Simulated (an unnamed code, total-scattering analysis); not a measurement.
# Isotope substitution on Cl in MgCl2

Two samples of MgCl2 (Mg 33.3, Cl 66.7 atom %; 1050 K, fixed volume (mean pressure -0.5 GPa); ρ₀ = 0.0317 Å⁻³) differ only in the isotope of Cl: 35Cl (b = 11.7 fm) and 37Cl (b = 3.08 fm). Other lengths: Mg 5.375 fm. The data are simulated by ab initio molecular dynamics with the unnamed code (LDA, plane waves, PAW default files, Langevin thermostat, no spin, fixed volume), at a lowered cutoff of 330 eV. The average runs over 1.01 ps of 72 atoms, so shells between rare elements are rough. Mean temperature 1063 K, largest m.s.d. 2.42 Å², energy drift -18 meV an atom (last third less first, no steady trend), Langevin friction 10 ps⁻¹; the first quarter of the run is discarded. Preparation: a classical melt of SiO2 with the elements renamed and the cell rescaled, then 0.2 ps at 1560 K with a cheaper basis and a friction of 10 ps⁻¹ (mean temperature of the first stage 1867 K), too short to forget the start in full. So short a stretch relaxes bonds and nearest shells but still remembers its start. It is a liquid as far as so short a run tells. The partials come from the cell's reciprocal vectors below 4 Å⁻¹ and from g(r) above; absorption, incoherent and inelastic scattering are left out. F(Q) = Σ ci cj bi bj (Sij − 1), in barn per steradian and atom:

```csv
Q (Å⁻¹),35Cl,37Cl,difference
0.6,-0.732,-0.101,-0.631
0.9,-0.664,-0.072,-0.592
1.2,-0.524,-0.016,-0.507
1.5,-0.636,-0.061,-0.575
1.8,-0.107,-0.050,-0.057
2.1,0.332,-0.031,0.364
2.4,0.006,-0.019,0.025
2.7,-0.132,-0.007,-0.125
3.0,-0.092,0.016,-0.108
3.3,0.134,0.049,0.085
3.6,0.171,0.038,0.133
3.9,0.138,0.013,0.125
4.2,-0.046,-0.024,-0.022
4.5,-0.152,-0.034,-0.118
4.8,-0.132,-0.025,-0.108
5.1,-0.058,-0.009,-0.049
5.4,0.027,0.007,0.020
5.7,0.091,0.018,0.072
6.0,0.095,0.021,0.074
6.3,0.043,0.011,0.032
6.6,-0.013,-0.002,-0.011
6.9,-0.046,-0.010,-0.036
7.2,-0.056,-0.013,-0.043
7.5,-0.036,-0.010,-0.026
7.8,-0.006,-0.003,-0.003
8.1,0.019,0.004,0.016
8.4,0.032,0.008,0.024
8.7,0.026,0.008,0.018
9.0,0.014,0.004,0.010
9.3,-0.001,0.000,-0.001
9.6,-0.016,-0.004,-0.012
9.9,-0.016,-0.005,-0.011
10.2,-0.014,-0.004,-0.010
10.5,-0.012,-0.002,-0.010
10.8,0.002,0.001,0.001
```

The first difference in real space, ΔG(r), in barn (from the pair functions, so without the broadening of a finite Q range):

```
r (Å)  first difference G(r)
 1.70                 -0.760
 1.78                 -0.760
 1.86                 -0.760
 1.94                 -0.760
 2.02                 -0.746
 2.10                 -0.600
 2.18                 -0.085
 2.26                  0.471
 2.34                  0.658
 2.42                  0.495
 2.50                  0.124
 2.58                 -0.204
 2.66                 -0.377
 2.74                 -0.526
 2.82                 -0.560
 2.90                 -0.546
 2.98                 -0.466
 3.06                 -0.309
 3.14                 -0.153
 3.22                  0.025
 3.30                  0.282
 3.38                  0.397
 3.46                  0.501
 3.54                  0.485
 3.62                  0.403
 3.70                  0.504
 3.78                  0.398
 3.86                  0.378
 3.94                  0.397
 4.02                  0.257
 4.10                  0.137
 4.18                  0.127
 4.26                  0.025
 4.34                  0.024
 4.42                 -0.038
 4.50                 -0.083
 4.58                 -0.134
 4.66                 -0.154
 4.74                 -0.151
 4.82                 -0.181
 4.90                 -0.197
```

**Question.** Which pairs survive in the difference, and what is the first shell of Cl?

Pairs without Cl cancel. ΔG(r) = Σ W [g(r) − 1] with W = 2 c(Cl) c(j) b(j) Δb, and c(Cl)² (b₁² − b₂²) for Cl–Cl: Cl–Mg 0.2059, Cl–Cl 0.5662 barn. At small r, ΔG → −ΣW = -0.772; in this finite cell the Cl–Cl term carries (N − 1)/N with N = 48 atoms of Cl, which gives -0.760.

The first feature, at 2.33 Å, is Cl–Mg. n = 4πρ₀ c(Mg)/W ∫ r² [ΔG − ΔG(0)] dr up to 3.28 Å gives 3.4 Mg around each Cl; the coordinates give 2.23 up to 3.28 Å; other pairs of Cl reach into the range with their own weights.

Shells of Cl from the coordinates: Mg–Cl at 2.33 Å, 2.2 neighbours to 3.28 Å; Cl–Cl at 3.68 Å, 11.8 neighbours to 5.20 Å, a soft count (first peaks with a usable minimum only).

Wall times in the study that this comes from, which may hold more runs than are used here (unnamed code, LDA, MgCl2, 72 atoms, k-mesh 1×1×1), all on 4 threads of Arm Neoverse V1, shared host:

| run | cutoff | wall time |
| --- | --- | --- |
| dynamics stopped short of 100 steps | 320 eV | 16 min |
| dynamics stopped short of 547 steps | 330 eV | 1.6 h |

[Logs are printed without paths, hosts, clocks, repeated set-up lines and the standing remarks that a program may print on its own settings, such as how far it seeks lower states.]
